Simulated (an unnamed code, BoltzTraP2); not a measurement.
# Mg3SbP (invented, antiperovskite type): deformation potentials from strained cells

Aim: how do the band edges of Mg3SbP (invented, antiperovskite type) move and split under small strains? The cell was relaxed beforehand at this level; its volume lies 14.0 % under that of the starting entry.

Main program and level: unnamed code; DFT PBE, scalar-relativistic, plane waves, PAW.

## 1. The starting structure

It takes space group Pm-3m (No. 221, cubic). Conventional cell: a = 4.883 Å, b = 4.883 Å, c = 4.883 Å, α = 90.00°, β = 90.00°, γ = 90.00°. Nearest to Sb lie 12 Mg at 3.45 Å. Nearest to P lie 6 Mg at 2.44 Å. Mg has 2 P at 2.44 Å and 4 Sb at 3.45 Å and 8 Mg at 3.45 Å nearest. Farther neighbours are not listed.

## 2. Tight relaxation

The runs that follow take small differences, which need a base closer to rest than an ordinary relaxation gives.

The input, input.yaml:

```yaml
crystal:
  lattice:
    - [4.8825498852, 0.0, 0.0]
    - [0.0, 4.8825498852, 0.0]
    - [0.0, 0.0, 4.8825498852]
  atoms:
    - { symbol: Sb, position: [0.0, 0.0, 0.0] }
    - { symbol: P, position: [0.5, 0.5, 0.5] }
    - { symbol: Mg, position: [0.5, 0.5, 0.0] }
    - { symbol: Mg, position: [0.5, 0.0, 0.5] }
    - { symbol: Mg, position: [0.0, 0.5, 0.5] }
kpoints:
  mp_grid: { grid: [8, 8, 8] }
hamiltonian:
  xc: pbe
scf:
  occupations: { method: gaussian, width: 0.01 }
output:
  forces: true
  stress: true
  eigenvalues: true
  write_density: true
  write_potential: true
  elf: true
  volumetric_format: npy
relax:
  adjacent_minimum: "off"
  f_tol: 0.001
  max_steps: 60
  cell: { stress_tol: 0.01 }
```

Started as:

```console
$ dft run input.yaml --threads 4 --pin off --max-ram 9216MiB --backend cpu --events-out ev --progress --plain --runs-dir out
```

Numbers of over 12 decimals in the logs are rounded to 6 here.

Output:

```text
Engine: dft, x86_64-unknown-linux-gnu
Pseudopotentials: kind: paw
Pseudopotential: Sb, paw, valence charge 15, recommended cutoff 420 eV (normal), Sb.paw
Pseudopotential: P, paw, valence charge 5, recommended cutoff 420 eV (normal), P.paw
Pseudopotential: Mg, paw, valence charge 10, recommended cutoff 420 eV (normal), Mg.paw
Functional definition: PBE
  parameter kappa = 0.804
[...]
cell:  # Å, volume = 116.3965 Å³
    - [4.8825498852, 0.0, 0.0]
    - [0.0, 4.8825498852, 0.0]
    - [0.0, 0.0, 4.8825498852]
  atoms:
    - { symbol: Sb, position: [0.0, 0.0, 0.0] }
    - { symbol: P, position: [0.5, 0.5, 0.5] }
    - { symbol: Mg, position: [0.5, 0.5, 0.0] }
    - { symbol: Mg, position: [0.5, 0.0, 0.5] }
    - { symbol: Mg, position: [0.0, 0.5, 0.5] }
[key lines of the parts left out:]
SCF converged after 6 iterations
Free energy (F): -13013.369977 eV
Fermi energy:    6.983747 eV
P = ⅓ Tr σ = -0.0059 GPa (-0.059 kbar)
```

The job ended after 2.5 s (4 threads of Intel Xeon 6975P-C (Granite Rapids), shared host; peak memory 0.52 GiB; 8.8 s of CPU time).

Little changed from the start: no atom moved by 0.005 Å and no cell edge by 0.1 %.

Numbers from this step:

```
free energy                         : -13013.3700 eV
pressure                            : -0.005885 GPa
energy per atom                     : -2602.6740 eV
volume per atom                     : 23.28 Å³
VBM k                               : 0, 0, 0
CBM k                               : 0, 0, 0
gap on the ground-state mesh        : 0.06797 eV
direct gap on the ground-state mesh : 0.06797 eV
```

## 3. Effective masses

The curvature is taken from levels at small steps around each extremum, in 13 directions and at two step lengths.

input.yaml, the sections that differ from step 2:

```yaml
scf:
  occupations: { method: gaussian, width: 0.01 }
  n_extra_bands: 11
output:
  eigenvalues: true
  eigenstates:
    kpoints:
      - [0.0, 0.0, 0.0]
      - [0.006216656, 0.0, 0.0]
      - [0.0, 0.006216656, 0.0]
      - [0.0, 0.0, 0.006216656]
      - [0.004395839, 0.004395839, 0.0]
      - [0.004395839, -0.004395839, 0.0]
      - [0.004395839, 0.0, 0.004395839]
      - [0.004395839, 0.0, -0.004395839]
      [... 204 more points cut here ...]
checkpoint:
  read: start.run
  write: ck
  compress: false
  write_wavefunctions: false
  write_every: 100000
# crystal, kpoints, hamiltonian: as in step 2
# relax: removed
```

Output:

```text
Warning: checkpoint.read: basis.xc_grid differs: saved 2, current 1 (points along each axis for each point of the dense box; where the key is left out runs that use forces, runs that use the stress, dielectric runs by a finite field, finite-displacement phonons, runs of phonons.displacement_patterns under a GGA or a meta-GGA, phonons by method: dfpt, dielectric runs by the response, runs on support functions, runs on [...]
[...]
--- Band table (eV; the first three rows and the last of 35) ---
  k-point 0: bands = [... 21 lower, 3.1758, 6.9495, 6.9495, 6.9495, 7.0174, 7.0174, 7.7726, 11.1685, ... 7 higher]
  k-point 1: bands = [... 21 lower, 3.2255, 6.0684, 6.8175, 6.8175, 7.1110, 7.5294, 8.6154, 10.9306, ... 7 higher]
  k-point 2: bands = [... 21 lower, 3.3583, 5.0839, 6.4872, 6.4872, 7.3885, 8.5360, 9.7781, 10.4385, ... 7 higher]
  k-point 34: bands = [... 21 lower, 2.4369, 4.1302, 4.1302, 4.1302, 10.8221, 10.8221, 10.8221, 12.4985, ... 7 higher]
[key lines of the parts left out:]
SCF converged after 3 iterations
Free energy (F): -13013.369844 eV
Fermi energy:    6.983731 eV
```

The job ended after 5.2 s (4 threads; peak memory 0.7 GiB).

This step gave:

| Property | Result |
| --- | --- |
| free energy | -13013.3698 eV |
| gap | 0.0679 eV |
| gap on the ground-state mesh | 0.06794 eV |
| direct gap on the ground-state mesh | 0.06794 eV |
| least direct gap at the extrema | 0.0679 eV |

Principal masses from central differences at 0.008 and 0.03 1/Å; none where several bands meet, where no mass tensor could be fitted or where the gap at the point is too small for a parabola. Band extrema:

| band | point | k1 | k2 | k3 | valleys in the zone | degeneracy | E - E_VBM (eV) | direct gap there (eV) | m1 (m_e) | m2 (m_e) | m3 (m_e) | DOS mass of one valley (m_e) | conductivity mass (m_e) | non-parabolicity (1/eV) |
| --- | --- | --- | --- | --- | --- | --- | --- | --- | --- | --- | --- | --- | --- | --- |
| conduction | Γ | 0 | 0 | 0 | 1 | 2 | 0.0679 | 0.0679 | - | - | - | - | - | - |
| conduction | M | 0 | -0.5 | -0.5 | 3 | 1 | 0.4615 | 0.7462 | 0.171 | 0.171 | 0.202 | 0.181 | 0.18 | - |
| valence | Γ | 0 | 0 | 0 | 1 | 3 | 0 | 0.0679 | - | - | - | - | - | - |
| valence | M | 0 | -0.5 | -0.5 | 3 | 1 | -0.2848 | 0.7462 | 0.0716 | 0.601 | 0.601 | 0.296 | 0.174 | 1.7 |

The refined gap is 0.068 eV, within a few meV of the value on the ground-state mesh. The valence top is threefold here, which spin–orbit coupling would split.

## 4. Strained cell: uniform, +0.5 %

Uniform scaling of the cell gives the volume potentials and the stiffness against it.

The cell differs from the one that the last finished run ended in (a 4.883 → 4.907 Å, b 4.883 → 4.907 Å, c 4.883 → 4.907 Å).

The input, input.yaml:

```yaml
crystal:
  lattice:
    - [4.9069626346, 0.0, 0.0]
    - [0.0, 4.9069626346, 0.0]
    - [0.0, 0.0, 4.9069626346]
  atoms:
    - { symbol: Sb, position: [0.0, 0.0, 0.0] }
    - { symbol: P, position: [0.5, 0.5, 0.5] }
    - { symbol: Mg, position: [0.5, 0.5, 0.0] }
    - { symbol: Mg, position: [0.5, 0.0, 0.5] }
    - { symbol: Mg, position: [0.0, 0.5, 0.5] }
kpoints:
  mp_grid: { grid: [6, 6, 6] }
hamiltonian:
  xc: pbe
scf:
  occupations: { method: gaussian, width: 0.01 }
  n_extra_bands: 9
output:
  forces: true
  stress: true
  eigenvalues: true
  eigenstates:
    kpoints:
      - [0.0, 0.0, 0.0]
      - [0.0, 0.5, 0.5]
      - [0.5, 0.0, 0.5]
      - [0.5, 0.5, 0.0]
      - [0.0, 0.0, 0.0]
  write_potential: true
  volumetric_format: npy
```

Output:

```text
[...]
Crystal: 5 atoms, lattice volume = 118.151 Å³
Basis set: ecut = 420 eV, 2325 PW (Γ), exchange–correlation on 72×72×72 points (8 copies of the dense FFT grid, shifted against one another)
Bands: 34, of which v1, the nominal top of the filled ones, is band 25 counted from 1 (24 counted from 0)
Symmetry: 48 space group operations
[...]
k-points: 20 of 216
[...]
k-point 0: bands = [... 21 lower, 3.0613, 6.7991, 6.7991, 6.7991, 6.8624, 6.8624, 7.5382, 11.0231, ... 5 higher]
  k-point 1: bands = [... 21 lower, 3.1459, 5.5721, 6.5796, 6.5796, 7.0259, 7.6496, 8.7824, 10.6920, ... 5 higher]
  k-point 2: bands = [... 21 lower, 3.3452, 4.3981, 6.1142, 6.1142, 7.5023, 9.1383, 9.6029, 10.2983, ... 5 higher]
  k-point 19: bands = [... 21 lower, 2.3214, 4.0335, 4.0335, 4.0335, 10.6189, 10.6189, 10.6189, 12.2813, ... 5 higher]
[key lines of the parts left out:]
SCF converged after 6 iterations
Free energy (F): -13013.358861 eV
Fermi energy:    6.831018 eV
P = ⅓ Tr σ = -0.7639 GPa (-7.639 kbar)
```

Elapsed: 1.1 s, on 4 threads; peak memory 0.49 GiB.

From the run's Fermi level; bands 1 to 25 are filled. Levels at the listed points:

| k1 | k2 | k3 | band 23 (eV) | band 24 (eV) | band 25 (eV) | band 26 (eV) | band 27 (eV) | band 28 (eV) |
| --- | --- | --- | --- | --- | --- | --- | --- | --- |
| 0 | 0 | 0 | -0.032 | -0.032 | -0.032 | 0.0313 | 0.0313 | 0.7072 |
| 0 | 0.5 | 0.5 | -0.7802 | -0.7802 | -0.2981 | 0.3941 | 0.9261 | 1.997 |
| 0.5 | 0 | 0.5 | -0.7802 | -0.7802 | -0.2981 | 0.3941 | 0.9261 | 1.997 |
| 0.5 | 0.5 | 0 | -0.7802 | -0.7802 | -0.2981 | 0.3941 | 0.9261 | 1.997 |
| 0 | 0 | 0 | -0.032 | -0.032 | -0.032 | 0.0313 | 0.0313 | 0.7072 |

The pressure is -0.76 GPa.

The run ends at a pressure of -0.76 GPa.

## 5. Strained cell: uniform, -0.5 %

The opposite sign, so that central differences cancel the even orders.

The cell differs from the one that the last finished run ended in (a 4.907 → 4.858 Å, b 4.907 → 4.858 Å, c 4.907 → 4.858 Å).

Changes to input.yaml since step 4:

```diff
@@ -2,5 +2,5 @@
   lattice:
-    - [4.9069626346, 0.0, 0.0]
-    - [0.0, 4.9069626346, 0.0]
-    - [0.0, 0.0, 4.9069626346]
+    - [4.8581371358, 0.0, 0.0]
+    - [0.0, 4.8581371358, 0.0]
+    - [0.0, 0.0, 4.8581371358]
   atoms:
```

Output:

```text
[...]
Crystal: 5 atoms, lattice volume = 114.659 Å³
Basis set: ecut = 420 eV, 2205 PW (Γ), exchange–correlation on 72×72×72 points (8 copies of the dense FFT grid, shifted against one another)
Bands: 34, of which v1, the nominal top of the filled ones, is band 25 counted from 1 (24 counted from 0)
Symmetry: 48 space group operations
[...]
k-points: 20 of 216
[...]
k-point 0: bands = [... 21 lower, 3.2893, 7.1108, 7.1108, 7.1108, 7.1739, 7.1739, 8.0148, 11.3144, ... 5 higher]
  k-point 1: bands = [... 21 lower, 3.3776, 5.8878, 6.8758, 6.8758, 7.3422, 7.9933, 9.2327, 11.0141, ... 5 higher]
  k-point 2: bands = [... 21 lower, 3.5865, 4.6768, 6.3815, 6.3815, 7.8359, 9.5200, 9.9393, 10.7620, ... 5 higher]
  k-point 19: bands = [... 21 lower, 2.5501, 4.2345, 4.2345, 4.2345, 11.0272, 11.0272, 11.0272, 12.7251, ... 5 higher]
[key lines of the parts left out:]
SCF converged after 6 iterations
Free energy (F): -13013.359068 eV
Fermi energy:    7.142615 eV
P = ⅓ Tr σ = 0.7849 GPa (7.849 kbar)
```

The job ended after 1 s (4 threads; peak memory 0.49 GiB).

From the run's Fermi level; bands 1 to 25 are filled. Levels at the listed points:

| k1 | k2 | k3 | band 23 (eV) | band 24 (eV) | band 25 (eV) | band 26 (eV) | band 27 (eV) | band 28 (eV) |
| --- | --- | --- | --- | --- | --- | --- | --- | --- |
| 0 | 0 | 0 | -0.0319 | -0.0319 | -0.0319 | 0.0312 | 0.0312 | 0.8722 |
| 0 | 0.5 | 0.5 | -0.8065 | -0.8065 | -0.3327 | 0.4556 | 0.9429 | 1.975 |
| 0.5 | 0 | 0.5 | -0.8065 | -0.8065 | -0.3327 | 0.4556 | 0.9429 | 1.975 |
| 0.5 | 0.5 | 0 | -0.8065 | -0.8065 | -0.3327 | 0.4556 | 0.9429 | 1.975 |
| 0 | 0 | 0 | -0.0319 | -0.0319 | -0.0319 | 0.0312 | 0.0312 | 0.8722 |

The pressure is 0.78 GPa.

The run ends at a pressure of 0.78 GPa.

## 6. Strained cell: along z, +0.5 %

A stretch along z lowers the symmetry: it can split degenerate edges and shift valleys on the z axis against those on x and y.

The cell differs from the one that the last finished run ended in (a 4.858 → 4.883 Å, b 4.858 → 4.883 Å, c 4.858 → 4.907 Å).

Changes to input.yaml since step 5:

```diff
@@ -2,5 +2,5 @@
   lattice:
-    - [4.8581371358, 0.0, 0.0]
-    - [0.0, 4.8581371358, 0.0]
-    - [0.0, 0.0, 4.8581371358]
+    - [4.8825498852, 0.0, 0.0]
+    - [0.0, 4.8825498852, 0.0]
+    - [0.0, 0.0, 4.9069626346]
   atoms:
```

Output:

```text
[...]
Crystal: 5 atoms, lattice volume = 116.979 Å³
Basis set: ecut = 420 eV, 2309 PW (Γ), exchange–correlation on 72×72×72 points (8 copies of the dense FFT grid, shifted against one another)
Bands: 34, of which v1, the nominal top of the filled ones, is band 25 counted from 1 (24 counted from 0)
Symmetry: 16 space group operations
[...]
k-points: 40 of 216
[...]
k-point 0: bands = [... 21 lower, 3.1413, 6.8962, 6.9043, 6.9043, 6.9431, 6.9876, 7.6949, 11.1106, ... 5 higher]
  k-point 1: bands = [... 21 lower, 3.2259, 5.6757, 6.6789, 6.6789, 7.1515, 7.7383, 8.9249, 10.8095, ... 5 higher]
  k-point 2: bands = [... 21 lower, 3.4250, 4.4945, 6.2057, 6.2057, 7.6298, 9.2412, 9.7201, 10.4385, ... 5 higher]
  k-point 39: bands = [... 21 lower, 2.4112, 4.0990, 4.0990, 4.1013, 10.7311, 10.7646, 10.7646, 12.3929, ... 5 higher]
[key lines of the parts left out:]
SCF converged after 6 iterations
Free energy (F): -13013.362127 eV
Fermi energy:    6.924549 eV
P = ⅓ Tr σ = -0.2680 GPa (-2.680 kbar)
```

Elapsed: 1.6 s, on 4 threads; peak memory 0.51 GiB.

From the run's Fermi level; bands 1 to 25 are filled. Levels at the listed points:

| k1 | k2 | k3 | band 23 (eV) | band 24 (eV) | band 25 (eV) | band 26 (eV) | band 27 (eV) | band 28 (eV) |
| --- | --- | --- | --- | --- | --- | --- | --- | --- |
| 0 | 0 | 0 | -0.0283 | -0.0202 | -0.0202 | 0.0186 | 0.063 | 0.7703 |
| 0 | 0.5 | 0.5 | -0.7721 | -0.7713 | -0.2922 | 0.4342 | 0.9575 | 2.002 |
| 0.5 | 0 | 0.5 | -0.7721 | -0.7713 | -0.2922 | 0.4342 | 0.9575 | 2.002 |
| 0.5 | 0.5 | 0 | -0.7964 | -0.7964 | -0.3162 | 0.4025 | 0.907 | 1.979 |
| 0 | 0 | 0 | -0.0283 | -0.0202 | -0.0202 | 0.0186 | 0.063 | 0.7703 |

The run ends at a pressure of -0.27 GPa.

## 7. Strained cell: along z, -0.5 %

The same strain reversed: the difference of the two runs gives the linear term.

The cell differs from the one that the last finished run ended in (c 4.907 → 4.858 Å).

Changes to input.yaml since step 6:

```diff
@@ -4,3 +4,3 @@
     - [0.0, 4.8825498852, 0.0]
-    - [0.0, 0.0, 4.9069626346]
+    - [0.0, 0.0, 4.8581371358]
   atoms:
```

Output:

```text
[...]
Crystal: 5 atoms, lattice volume = 115.815 Å³
Basis set: ecut = 420 eV, 2293 PW (Γ), exchange–correlation on 72×72×72 points (8 copies of the dense FFT grid, shifted against one another)
Bands: 34, of which v1, the nominal top of the filled ones, is band 25 counted from 1 (24 counted from 0)
Symmetry: 16 space group operations
[...]
k-points: 40 of 216
[...]
k-point 0: bands = [... 21 lower, 3.2230, 7.0026, 7.0026, 7.0114, 7.0465, 7.0919, 7.8537, 11.1985, ... 5 higher]
  k-point 1: bands = [... 21 lower, 3.2952, 5.7822, 6.7739, 6.7739, 7.2145, 7.9032, 9.0855, 10.8945, ... 5 higher]
  k-point 2: bands = [... 21 lower, 3.5042, 4.5781, 6.2879, 6.2879, 7.7065, 9.4142, 9.8193, 10.6184, ... 5 higher]
  k-point 39: bands = [... 21 lower, 2.4801, 4.1651, 4.1676, 4.1676, 10.8785, 10.8785, 10.9117, 12.5579, ... 5 higher]
[key lines of the parts left out:]
SCF converged after 6 iterations
Free energy (F): -13013.362207 eV
Fermi energy:    7.028983 eV
P = ⅓ Tr σ = 0.2481 GPa (2.481 kbar)
```

Elapsed: 1.6 s, on 4 threads; peak memory 0.53 GiB; 5.5 s of CPU time.

From the run's Fermi level; bands 1 to 25 are filled. Levels at the listed points:

| k1 | k2 | k3 | band 23 (eV) | band 24 (eV) | band 25 (eV) | band 26 (eV) | band 27 (eV) | band 28 (eV) |
| --- | --- | --- | --- | --- | --- | --- | --- | --- |
| 0 | 0 | 0 | -0.0264 | -0.0264 | -0.0176 | 0.0175 | 0.0629 | 0.8247 |
| 0 | 0.5 | 0.5 | -0.7981 | -0.7971 | -0.3206 | 0.4328 | 0.9286 | 1.974 |
| 0.5 | 0 | 0.5 | -0.7981 | -0.7971 | -0.3206 | 0.4328 | 0.9286 | 1.974 |
| 0.5 | 0.5 | 0 | -0.7726 | -0.7726 | -0.2959 | 0.4652 | 0.9799 | 2.011 |
| 0 | 0 | 0 | -0.0264 | -0.0264 | -0.0176 | 0.0175 | 0.0629 | 0.8247 |

The run ends at a pressure of 0.25 GPa.

## 8. Strained cell: shear along [111], +0.5 %

A shear along [111] gives the trigonal potential and C44.

The cell differs from the one that the last finished run ended in (c 4.858 → 4.883 Å, α 90.0 → 89.4°, β 90.0 → 89.4°, γ 90.0 → 89.4°).

Changes to input.yaml since step 7:

```diff
@@ -2,5 +2,5 @@
   lattice:
-    - [4.8825498852, 0.0, 0.0]
-    - [0.0, 4.8825498852, 0.0]
-    - [0.0, 0.0, 4.8581371358]
+    - [4.8825498852, 0.0244127494, 0.0244127494]
+    - [0.0244127494, 4.8825498852, 0.0244127494]
+    - [0.0244127494, 0.0244127494, 4.8825498852]
   atoms:
```

Output:

```text
[...]
Crystal: 5 atoms, lattice volume = 116.388 Å³
Basis set: ecut = 420 eV, 2295 PW (Γ), exchange–correlation on 72×72×72 points (8 copies of the dense FFT grid, shifted against one another)
Bands: 34, of which v1, the nominal top of the filled ones, is band 25 counted from 1 (24 counted from 0)
Symmetry: 12 space group operations
[...]
k-points: 32 of 216
[...]
k-point 0: bands = [... 21 lower, 3.1798, 6.9163, 6.9722, 6.9722, 7.0182, 7.0182, 7.7718, 11.1664, ... 5 higher]
  k-point 1: bands = [... 21 lower, 3.2678, 5.7284, 6.7213, 6.7312, 7.1852, 7.8211, 9.0023, 10.8103, ... 5 higher]
  k-point 2: bands = [... 21 lower, 3.4767, 4.5368, 6.2311, 6.2614, 7.6710, 9.3272, 9.7719, 10.5200, ... 5 higher]
  k-point 31: bands = [... 21 lower, 2.4638, 4.1131, 4.1438, 4.1438, 10.7126, 10.8776, 10.8776, 12.3857, ... 5 higher]
[key lines of the parts left out:]
SCF converged after 6 iterations
Free energy (F): -13013.360930 eV
Fermi energy:    6.995200 eV
P = ⅓ Tr σ = -0.0049 GPa (-0.049 kbar)
```

The job ended after 1.4 s (4 threads; peak memory 0.51 GiB; 4.7 s of CPU time).

From the run's Fermi level; bands 1 to 25 are filled. Levels at the listed points:

| k1 | k2 | k3 | band 23 (eV) | band 24 (eV) | band 25 (eV) | band 26 (eV) | band 27 (eV) | band 28 (eV) |
| --- | --- | --- | --- | --- | --- | --- | --- | --- |
| 0 | 0 | 0 | -0.0789 | -0.023 | -0.023 | 0.023 | 0.023 | 0.7766 |
| 0 | 0.5 | 0.5 | -0.8219 | -0.7825 | -0.3226 | 0.4102 | 0.9238 | 1.96 |
| 0.5 | 0 | 0.5 | -0.8219 | -0.7825 | -0.3226 | 0.4102 | 0.9238 | 1.96 |
| 0.5 | 0.5 | 0 | -0.8219 | -0.7825 | -0.3226 | 0.4102 | 0.9238 | 1.96 |
| 0 | 0 | 0 | -0.0789 | -0.023 | -0.023 | 0.023 | 0.023 | 0.7766 |

The run ends at a pressure of 0.00 GPa.

(Part 1 of 2 ends here.)

[Launcher and loader lines and one remark on files are left out of these logs.]

[Logs are printed without paths, hosts, clocks, repeated set-up lines and the standing remarks that a program may print on its own settings, such as how far it seeks lower states.]

[Hosts, paths, dates, database ids (printed as entryN), source tags and the programs' standing remarks are cut or masked in the printed files.]
